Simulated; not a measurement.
# Simulated STM of Cu(110)-(1x2) missing row

Wanted: filled- and empty-state images of Cu(110)-(1x2) missing row.

Calculated with an electronic-structure code; plane-wave DFT, PBE-D3(BJ), built-in PAW, in the first sound run; inputs show where later runs differ.

### 1. The structure

The cell holds 9 atoms: 9 Cu. Its edges and angles: a = 7.220 Å, b = 2.553 Å, c = 22.105 Å, α = 90.0°, β = 90.0°, γ = 90.0°. Vacuum lies along c.

### 2. Relaxation

The structure is relaxed first, because levels and dipoles at a surface follow the positions of the outer atoms.

File input.yaml:

```yaml
crystal:
  lattice:
    - [7.22, 0.0, 0.0]
    - [0.0, 2.5526554801, 0.0]
    - [0.0, 0.0, 22.1053109602]
  atoms:
    - { symbol: Cu, position: [0.0, 0.0, 0.384522978] }
    - { symbol: Cu, position: [0.5, 0.0, 0.384522978] }
    - { symbol: Cu, position: [0.25, 0.5, 0.442261489] }
    - { symbol: Cu, position: [0.75, 0.5, 0.442261489] }
    - { symbol: Cu, position: [0.0, 0.0, 0.5] }
    - { symbol: Cu, position: [0.5, 0.0, 0.5] }
    - { symbol: Cu, position: [0.25, 0.5, 0.557738511] }
    - { symbol: Cu, position: [0.75, 0.5, 0.557738511] }
    - { symbol: Cu, position: [0.0, 0.0, 0.615477022] }
kpoints:
  mp_grid: { grid: [4, 11, 1] }
hamiltonian:
  xc: pbe
  dispersion: d3bj
scf:
  occupations: { method: fermi_dirac, width: 0.1 }
  convergence: { dr2_threshold: 1.0e-08 }
efield:
  axis: 3
  dipole_correction: true
  ramp_position: 0.97
  ramp_width: 0.06
relax:
  f_tol: 0.015
  max_steps: 90
  constraints: [{ sites: [0, 1, 2, 3] }]
output:
  write_potential: true
  write_density: true
  volumetric_format: npy
```

Launch:

```sh
> dft run input.yaml --threads 4 --pin off --max-ram 6144MiB --backend cpu --events-out ev --progress --plain --runs-dir out
```

Numbers of over 12 decimals in the logs are rounded to 6 here.

Log:

```text
Engine: dft, x86_64-unknown-linux-gnu
Pseudopotentials: kind: paw
Pseudopotential: Cu, paw, valence charge 19, recommended cutoff 420 eV (normal), Cu.paw
Functional definition: PBE
  parameter kappa = 0.804
  parameter beta = 0.066725
  exchange = pbe_x(kappa = kappa, mu = beta*pi^2/3)
  correlation = pbe_c(beta = beta)
Crystal: 9 atoms, lattice volume = 407.405 Å³
Basis set: ecut = 420 eV, 7981 PW (Γ), exchange–correlation on 100×36×300 points (8 copies of the dense FFT grid, shifted against one another)
Bands: 103, of which v1, the nominal top of the filled ones, is band 86 counted from 1 (85 counted from 0)
Symmetry: 4 space group operations
Space group: Pmm2 (ITA 25), of the structure as read, at distance tolerance 7.4e-5 Å
k-points: 18 of 44
Non-local potential: Cu, projectors of the file, l = 0: 3, l = 1: 2, l = 2: 3, l = 3: 1
PAW form: soft (Blöchl's): semilocal exchange-correlation on the pseudo side does not see the compensation charge
PAW one-centre angular grid: Cu, 590 points (default); XC on 64 Gauss nodes
Initial density: superposition of atomic densities (neutral atoms: chi_scale 0, normalization atom), corrected by the library's trained network
Initial wavefunctions: pseudopotential atomic-orbital guess
Functional: x = pbe(κ = 0.804, μ = 0.219515), c = pbe(β = 0.066725)
SCF iter   1: F=—  HF=-59626.126190 eV  |F-HF|=—  |Δ(HF+E_count)|=         —  Δρ=1.98e-3  dr2=5.23e-2  ethr=1.77e-3  p=-0.020 e·Å  D=-8.92e-3 V/Å  ΔV_dip=0.20 eV  dr2_dipole=6.68e-3  V_vac-E_F(+/−)=4.49/4.29 eV  ⟨swp⟩=9.6  Hψ=8732  notcnv=0  defer=51
efield: sawtooth ramp at fractional position 0.9700 (set: `efield.ramp_position`, or a place that a band, a saddle search or an elastic batch's reference lends), width 0.0600; the density the first Hamiltonian is built on has a dipole p = -0.020 e·Å; the dipole correction subtracts the counter field D = -8.92e-3 V/Å, which shifts the + side's vacuum level by +0.20 eV against the − side's; the planar-averaged density in the ramp window peaks in size at 6.1e-6 e/Å³
preconditioner: auto → LDOS  [metal: Δε(μ)=0.028 eV  Ē_g=7.483 eV  σ=0.100 eV  W_gap=0.07  n_scr=68 (ndim 8)  ℏωp=18.3 eV  f_vac=0.672  D(μ)=2.55/eV (n_scr^D=16)  β→1.0]
SCF iter   2: F=—  HF=-59626.152833 eV  |F-HF|=—  |Δ(HF+E_count)|=   2.66e-2  Δρ=5.05e-3  dr2=7.53e-2  ethr=3.06e-5  p=-0.014 e·Å  D=-6.15e-3 V/Å  ΔV_dip=0.14 eV  dr2_dipole=6.42e-4  V_vac-E_F(+/−)=4.54/4.40 eV  ⟨swp⟩=2.4  Hψ=3697  notcnv=0  defer=106
SCF iter   3: F=—  HF=-59626.146608 eV  |F-HF|=—  |Δ(HF+E_count)|=   6.22e-3  Δρ=4.16e-3  dr2=4.00e-2  ethr=3.06e-5  p=-0.010 e·Å  D=-4.66e-3 V/Å  ΔV_dip=0.10 eV  dr2_dipole=4.95e-5  V_vac-E_F(+/−)=4.51/4.41 eV  ⟨swp⟩=2.0  Hψ=3491  notcnv=0  defer=106
SCF iter   4: F=—  HF=-59626.137484 eV  |F-HF|=—  |Δ(HF+E_count)|=   9.12e-3  Δρ=5.76e-4  dr2=8.30e-4  ethr=2.34e-5  p=-0.012 e·Å  D=-5.34e-3 V/Å  ΔV_dip=0.12 eV  dr2_dipole=3.61e-6  V_vac-E_F(+/−)=4.49/4.38 eV  ⟨swp⟩=2.1  Hψ=2907  notcnv=0  defer=104
SCF iter   5: F=—  HF=-59626.137294 eV  |F-HF|=—  |Δ(HF+E_count)|=   1.90e-4  Δρ=3.57e-4  dr2=3.22e-4  ethr=4.85e-7  p=-0.013 e·Å  D=-5.62e-3 V/Å  ΔV_dip=0.12 eV  dr2_dipole=1.53e-7  V_vac-E_F(+/−)=4.50/4.38 eV  ⟨swp⟩=2.7  Hψ=3630  notcnv=0  defer=103
SCF iter   6: F=—  HF=-59626.137247 eV  |F-HF|=—  |Δ(HF+E_count)|=   4.72e-5  Δρ=4.66e-5  dr2=1.12e-5  ethr=1.89e-7  p=-0.012 e·Å  D=-5.54e-3 V/Å  ΔV_dip=0.12 eV  dr2_dipole=1.67e-8  V_vac-E_F(+/−)=4.50/4.38 eV  ⟨swp⟩=2.0  Hψ=2551  notcnv=0  defer=103
SCF iter   7: F=—  HF=-59626.137116 eV  |F-HF|=—  |Δ(HF+E_count)|=   1.31e-4  Δρ=7.20e-5  dr2=1.44e-5  ethr=6.57e-9  p=-0.012 e·Å  D=-5.50e-3 V/Å  ΔV_dip=0.12 eV  dr2_dipole=2.32e-7  V_vac-E_F(+/−)=4.50/4.38 eV  ⟨swp⟩=2.8  Hψ=3605  notcnv=0  defer=100
SCF iter   8: F=—  HF=-59626.137115 eV  |F-HF|=—  |Δ(HF+E_count)|=   4.24e-7  Δρ=2.49e-5  dr2=2.08e-6  ethr=6.57e-9  p=-0.012 e·Å  D=-5.48e-3 V/Å  ΔV_dip=0.12 eV  dr2_dipole=3.54e-8  V_vac-E_F(+/−)=4.50/4.38 eV  ⟨swp⟩=2.0  Hψ=2652  notcnv=0  defer=100
SCF iter   9: F=—  HF=-59626.137116 eV  |F-HF|=—  |Δ(HF+E_count)|=   2.89e-7  Δρ=8.53e-6  dr2=2.65e-7  ethr=1.22e-9  p=-0.012 e·Å  D=-5.48e-3 V/Å  ΔV_dip=0.12 eV  dr2_dipole=7.80e-9  V_vac-E_F(+/−)=4.50/4.38 eV  ⟨swp⟩=2.0  Hψ=2616  notcnv=0  defer=100
SCF iter  10: F=—  HF=-59626.137116 eV  |F-HF|=—  |Δ(HF+E_count)|=   2.72e-7  Δρ=5.47e-6  dr2=7.73e-8  ethr=1.55e-10  p=-0.012 e·Å  D=-5.47e-3 V/Å  ΔV_dip=0.12 eV  dr2_dipole=3.76e-13  V_vac-E_F(+/−)=4.50/4.38 eV  ⟨swp⟩=2.0  Hψ=2649  notcnv=0  defer=100
SCF iter  11: F=-59626.137116 eV  HF=-59626.137116 eV  |F-HF|=3.17e-8  |Δ(HF+E_count)|=   7.70e-8  Δρ=1.53e-6  dr2=7.29e-9  ethr=5.85e-12  p=-0.012 e·Å  D=-5.47e-3 V/Å  ΔV_dip=0.12 eV  dr2_dipole=7.03e-11  V_vac-E_F(+/−)=4.50/4.38 eV  ⟨swp⟩=7.4  Hψ=12597  notcnv=0
SCF 1 converged in 11 iterations: F = -59626.137116 eV  dr2 = 7.29e-9
  greatest PAW one-centre occupation: 1.000 electrons in one spin orbital (limit 2), on the Cu atom at site 1 (counted from 0), in its partial waves of l = 0
relax step   1: F+E_penalty+E_count = -59626.13711606 eV  Δ(F+E_penalty+E_count) = +0.000e0 eV  max|allowed force component| = 5.568e-1 eV/Å  Δτ_max = 0.0000 Å  (11 SCF iters, accepted)
Initial density: handed on by an earlier stage of this run
Initial wavefunctions: those handed on with the density
iter 1 solved again at ethr=2.17e-5 eV; its pass at ethr=3.10e-3 eV (dr2=3.71e-2 eV) is discarded
SCF iter   1: F=—  HF=-59626.183598 eV  |F-HF|=—  |Δ(HF+E_count)|=         —  Δρ=3.78e-3  dr2=3.50e-2  ethr=2.17e-5  p=-0.012 e·Å  D=-5.47e-3 V/Å  ΔV_dip=0.12 eV  dr2_dipole=1.81e-4  V_vac-E_F(+/−)=4.50/4.37 eV  ⟨swp⟩=2.0  Hψ=6446  notcnv=0  defer=106
efield: sawtooth ramp at fractional position 0.9700 (set: `efield.ramp_position`, or a place that a band, a saddle search or an elastic batch's reference lends), width 0.0600; the density the first Hamiltonian is built on has a dipole p = -0.012 e·Å; the dipole correction subtracts the counter field D = -5.47e-3 V/Å, which shifts the + side's vacuum level by +0.12 eV against the − side's; the planar-averaged density in the ramp window peaks in size at 4.1e-6 e/Å³
preconditioner: auto → LDOS  [metal: Δε(μ)=0.033 eV  Ē_g=7.570 eV  σ=0.100 eV  W_gap=0.08  n_scr=68 (ndim 8)  ℏωp=18.3 eV  f_vac=0.673  D(μ)=2.56/eV (n_scr^D=16)  β→1.0]
SCF iter   2: F=—  HF=-59626.194493 eV  |F-HF|=—  |Δ(HF+E_count)|=   1.09e-2  Δρ=6.43e-3  dr2=1.01e-1  ethr=2.05e-5  p=-0.023 e·Å  D=-1.02e-2 V/Å  ΔV_dip=0.22 eV  dr2_dipole=6.38e-4  V_vac-E_F(+/−)=4.61/4.38 eV  ⟨swp⟩=2.7  Hψ=3502  notcnv=0  defer=106  recentre
[...]
SCF iter   9: F=—  HF=-59626.194053 eV  |F-HF|=—  |Δ(HF+E_count)|=   1.05e-4  Δρ=9.70e-6  dr2=2.91e-7  ethr=2.45e-9  p=-0.016 e·Å  D=-6.98e-3 V/Å  ΔV_dip=0.15 eV  dr2_dipole=1.69e-8  V_vac-E_F(+/−)=4.55/4.40 eV  ⟨swp⟩=2.0  Hψ=2656  notcnv=0  defer=113
SCF iter  10: F=—  HF=-59626.194053 eV  |F-HF|=—  |Δ(HF+E_count)|=   1.80e-7  Δρ=4.80e-6  dr2=5.54e-8  ethr=1.70e-10  p=-0.016 e·Å  D=-6.99e-3 V/Å  ΔV_dip=0.15 eV  dr2_dipole=4.33e-13  V_vac-E_F(+/−)=4.55/4.40 eV  ⟨swp⟩=2.1  Hψ=2765  notcnv=0  defer=113
SCF iter  11: F=—  HF=-59626.194053 eV  |F-HF|=—  |Δ(HF+E_count)|=   1.29e-7  Δρ=1.95e-6  dr2=1.12e-8  ethr=3.24e-11  p=-0.016 e·Å  D=-6.99e-3 V/Å  ΔV_dip=0.15 eV  dr2_dipole=5.21e-12  V_vac-E_F(+/−)=4.55/4.40 eV  ⟨swp⟩=2.1  Hψ=2705  notcnv=0  defer=113
SCF iter  12: F=-59626.194053 eV  HF=-59626.194053 eV  |F-HF|=5.70e-8  |Δ(HF+E_count)|=   1.88e-7  Δρ=1.01e-6  dr2=2.14e-9  ethr=5.85e-12  p=-0.016 e·Å  D=-6.99e-3 V/Å  ΔV_dip=0.15 eV  dr2_dipole=3.94e-11  V_vac-E_F(+/−)=4.55/4.40 eV  ⟨swp⟩=8.7  Hψ=11620  notcnv=0
SCF 3 converged in 12 iterations: F = -59626.194053 eV  dr2 = 2.14e-9
relax step   3: F+E_penalty+E_count = -59626.19405340 eV  Δ(F+E_penalty+E_count) = -2.043e-2 eV  max|allowed force component| = 5.483e-2 eV/Å  Δτ_max = 0.1121 Å  (12 SCF iters, accepted)
SCF iter   1: F=—  HF=-59626.194672 eV  |F-HF|=—  |Δ(HF+E_count)|=         —  Δρ=4.38e-4  dr2=3.98e-4  ethr=4.81e-6  p=-0.016 e·Å  D=-6.99e-3 V/Å  ΔV_dip=0.15 eV  dr2_dipole=1.55e-5  V_vac-E_F(+/−)=4.55/4.40 eV  ⟨swp⟩=2.3  Hψ=3401  notcnv=0  defer=106
efield: sawtooth ramp at fractional position 0.9700 (set: `efield.ramp_position`, or a place that a band, a saddle search or an elastic batch's reference lends), width 0.0600; the density the first Hamiltonian is built on has a dipole p = -0.016 e·Å; the dipole correction subtracts the counter field D = -6.99e-3 V/Å, which shifts the + side's vacuum level by +0.15 eV against the − side's; the planar-averaged density in the ramp window peaks in size at 5.9e-6 e/Å³
preconditioner: auto → LDOS  [metal: Δε(μ)=0.079 eV  Ē_g=7.639 eV  σ=0.100 eV  W_gap=0.19  n_scr=68 (ndim 8)  ℏωp=18.3 eV  f_vac=0.675  D(μ)=2.59/eV (n_scr^D=16)  β→1.0]
SCF iter   2: F=—  HF=-59626.194644 eV  |F-HF|=—  |Δ(HF+E_count)|=   2.79e-5  Δρ=5.16e-4  dr2=6.74e-4  ethr=2.33e-7  p=-0.016 e·Å  D=-6.98e-3 V/Å  ΔV_dip=0.15 eV  dr2_dipole=9.29e-7  V_vac-E_F(+/−)=4.55/4.39 eV  ⟨swp⟩=2.2  Hψ=3680  notcnv=0  defer=106
SCF iter   3: F=—  HF=-59626.194658 eV  |F-HF|=—  |Δ(HF+E_count)|=   1.47e-5  Δρ=5.50e-4  dr2=7.42e-4  ethr=2.33e-7  p=-0.017 e·Å  D=-7.36e-3 V/Å  ΔV_dip=0.16 eV  dr2_dipole=6.55e-6  V_vac-E_F(+/−)=4.56/4.39 eV  ⟨swp⟩=2.2  Hψ=3319  notcnv=0  defer=106
SCF iter   4: F=—  HF=-59626.194545 eV  |F-HF|=—  |Δ(HF+E_count)|=   1.14e-4  Δρ=2.14e-4  dr2=1.15e-4  ethr=2.33e-7  p=-0.016 e·Å  D=-7.30e-3 V/Å  ΔV_dip=0.16 eV  dr2_dipole=1.25e-7  V_vac-E_F(+/−)=4.56/4.39 eV  ⟨swp⟩=2.0  Hψ=2514  notcnv=0  defer=106
SCF iter   5: F=—  HF=-59626.194526 eV  |F-HF|=—  |Δ(HF+E_count)|=   1.83e-5  Δρ=5.67e-5  dr2=7.63e-6  ethr=6.74e-8  p=-0.016 e·Å  D=-7.22e-3 V/Å  ΔV_dip=0.16 eV  dr2_dipole=1.49e-8  V_vac-E_F(+/−)=4.55/4.39 eV  ⟨swp⟩=2.0  Hψ=2479  notcnv=0  defer=106
SCF iter   6: F=—  HF=-59626.194412 eV  |F-HF|=—  |Δ(HF+E_count)|=   1.14e-4  Δρ=1.09e-5  dr2=3.09e-7  ethr=4.46e-9  p=-0.016 e·Å  D=-7.20e-3 V/Å  ΔV_dip=0.16 eV  dr2_dipole=4.33e-9  V_vac-E_F(+/−)=4.55/4.39 eV  ⟨swp⟩=2.0  Hψ=2680  notcnv=0  defer=106
SCF iter   7: F=—  HF=-59626.194412 eV  |F-HF|=—  |Δ(HF+E_count)|=   4.38e-7  Δρ=5.44e-6  dr2=7.92e-8  ethr=1.81e-10  p=-0.016 e·Å  D=-7.19e-3 V/Å  ΔV_dip=0.16 eV  dr2_dipole=2.28e-9  V_vac-E_F(+/−)=4.55/4.39 eV  ⟨swp⟩=2.1  Hψ=3243  notcnv=0  defer=106
SCF iter   8: F=—  HF=-59626.194412 eV  |F-HF|=—  |Δ(HF+E_count)|=   7.97e-8  Δρ=2.26e-6  dr2=1.38e-8  ethr=4.63e-11  p=-0.016 e·Å  D=-7.19e-3 V/Å  ΔV_dip=0.16 eV  dr2_dipole=2.67e-10  V_vac-E_F(+/−)=4.55/4.39 eV  ⟨swp⟩=2.0  Hψ=2574  notcnv=0  defer=106
SCF iter   9: F=-59626.194413 eV  HF=-59626.194413 eV  |F-HF|=9.14e-9  |Δ(HF+E_count)|=   2.29e-8  Δρ=4.31e-7  dr2=8.06e-10  ethr=5.85e-12  p=-0.016 e·Å  D=-7.19e-3 V/Å  ΔV_dip=0.16 eV  dr2_dipole=4.82e-11  V_vac-E_F(+/−)=4.55/4.39 eV  ⟨swp⟩=8.4  Hψ=11323  notcnv=0
SCF 4 converged in 9 iterations: F = -59626.194413 eV  dr2 = 8.06e-10
relax step   4: F+E_penalty+E_count = -59626.19441252 eV  Δ(F+E_penalty+E_count) = -3.591e-4 eV  max|allowed force component| = 1.145e-2 eV/Å  Δτ_max = 0.0066 Å  (9 SCF iters, accepted)
NSCF: frozen V_eff on 18 k-points
the search or the solves at the SCF's close seem to have found levels that the self-consistency loop had missed (the run counts 1). By its estimate they hold under 1e-12 electrons; where the run keeps them, the occupations were computed again with them
SCF converged after 9 iterations
Free energy (F): -59626.194413 eV
Harris-Foulkes:  -59626.194413 eV  (|F-HF|=9.14e-9)
Internal energy: -59626.107785 eV  (E = F + TS)
E sigma→0 (E₀):  -59626.151099 eV
Entropy (-TS):   -0.086627 eV (-9.625 meV/atom)
Fermi energy:    1.100109 eV
Dipole field:    D = -0.007187 V/Å  (p = -0.016181 e·Å, saw-weighted, corrected)
Work function:   Φ+ = 4.5525 eV   Φ− = 4.3936 eV
Levels:          The Fermi level and band energies are counted from a zero that moves with the ramp; work functions are not
--- Per-component energies (eV) ---
  E_band       = -5867.480576
  E_kinetic    = 2696.242790
  E_local      = -329368.252390  (includes V_loc(G=0)·N_el)
  E_nonlocal   = 3528.803202
  E_hartree    = 161203.335543
  E_xc         = -797.478966
  E_vxc        = -1028.296306  (∫ρ·V_xc dr)
  E_paw        = -14985.107656  (= ΣΔE_a)
  E_vpaw       = -4102.265372  (= ΣTr[D̂ρ^β])
  E_aug_tail   = 0.002482  (compensation charges beyond the density's cutoff)
  E_efield     = 0.000058  (sawtooth field / dipole correction)
  E_vefield    = -0.386038  (∫n·V_field dr)
  E_ewald      = 118099.577551
  E_disp       = -3.230401  (pairwise vdW)
  E_smearing   = -0.086627  (= −TS)
  E_closure    = 0.000000  (closes the sum)
  Σ components = -59626.194413   (vs F -59626.194413, Δ=0.00e0)
--- Forces (eV/Å), atoms counted from 1 ---
  atom   1  Cu     0.00000000     0.00000000     0.38007723
  atom   2  Cu     0.00000000     0.00000000     0.46763387
  atom   3  Cu     0.12579373     0.00000000    -0.42838743
  atom   4  Cu    -0.12579373     0.00000000    -0.42838743
  atom   5  Cu     0.00000000     0.00000000     0.01144955
  atom   6  Cu     0.00000000     0.00000000     0.00411635
  atom   7  Cu     0.00160571     0.00000000    -0.00222473
  atom   8  Cu    -0.00160571     0.00000000    -0.00222473
  atom   9  Cu     0.00000000     0.00000000    -0.00207243
  max |Σ_I F_I| component: 1.97e-5 eV/Å
--- Band table (eV; the first three rows and the last of 18) ---
  k-point 0: bands = [... 82 lower, -0.3692, -0.3075, -0.2277, -0.2155, 0.1920, 0.3910, 1.5113, 1.9644, ... 13 higher]
  k-point 1: bands = [... 82 lower, -0.3566, -0.3465, -0.3110, 0.0148, 0.5683, 0.6720, 1.9628, 2.1568, ... 13 higher]
  k-point 2: bands = [... 82 lower, -0.2973, -0.1609, -0.0972, 0.3785, 1.2134, 1.2824, 2.6957, 2.9739, ... 13 higher]
  k-point 17: bands = [... 82 lower, 0.6270, 1.9003, 2.1503, 2.2221, 2.5053, 3.8105, 4.0163, 4.0394, ... 13 higher]
--- Relaxed structure (4 steps of the walk, 4 accepted, 0 SCFs on fresh bases) ---
  F+E_penalty+E_count = -59626.19441252 eV   max|allowed force component| = 1.145e-2 eV/Å
  atoms:
    - { symbol: Cu, position: [0.0, 0.0, 0.384522978] }
    - { symbol: Cu, position: [0.5, 0.0, 0.384522978] }
    - { symbol: Cu, position: [0.25, 0.5, 0.442261] }
    - { symbol: Cu, position: [0.750000, 0.5, 0.442261] }
    - { symbol: Cu, position: [0.0, 0.0, 0.497783] }
    - { symbol: Cu, position: [0.5, 0.0, 0.500949] }
    - { symbol: Cu, position: [0.254477, 0.5, 0.556240] }
    - { symbol: Cu, position: [0.745523, 0.5, 0.556240] }
    - { symbol: Cu, position: [0.0, 0.0, 0.607290] }
```

It took 39 s on 4 threads of Intel Xeon 6975P-C (Granite Rapids), shared host; peak memory 1.4 GiB.

Step by step:

```
step  energy less that of the first step (eV)  largest force component (eV/Å)
   1                                   0.0000                          0.5568
   2                                  -0.0365                          0.3391
   3                                  -0.0569                          0.0548
   4                                  -0.0573                          0.0115
```

Forces are held to the 4 operations that the run works with; a distortion that breaks them can't arise in this run.

The atoms that moved most (Å):

```
atom      dx     dy      dz  length
 Cu9   0.000  0.000  -0.181   0.181
 Cu5   0.000  0.000  -0.049   0.049
 Cu7   0.032  0.000  -0.033   0.046
 Cu8  -0.032  0.000  -0.033   0.046
 Cu6   0.000  0.000   0.021   0.021
```

Numbers from this step:

```
energy at zero smearing        : -59626.1511 eV
work function, upper face      : 4.552 eV
work function, lower face      : 4.394 eV
dipole along the normal        : -0.01618 e·Å
step between the vacuum levels : 0.1589 eV
```

The relaxation took 4 steps and lowered the energy by 0.057 eV; the largest force on the free atoms ends at 0.011 eV/Å.

The work function of the upper face is 4.55 eV.

(Part 1 of 4 ends here.)

[Logs are printed without paths, hosts, clocks, repeated set-up lines and the standing remarks that a program may print on its own settings, such as how far it seeks lower states.]

[Hosts, paths, dates, database ids (printed as entryN), source tags and the programs' standing remarks are cut or masked in the printed files.]
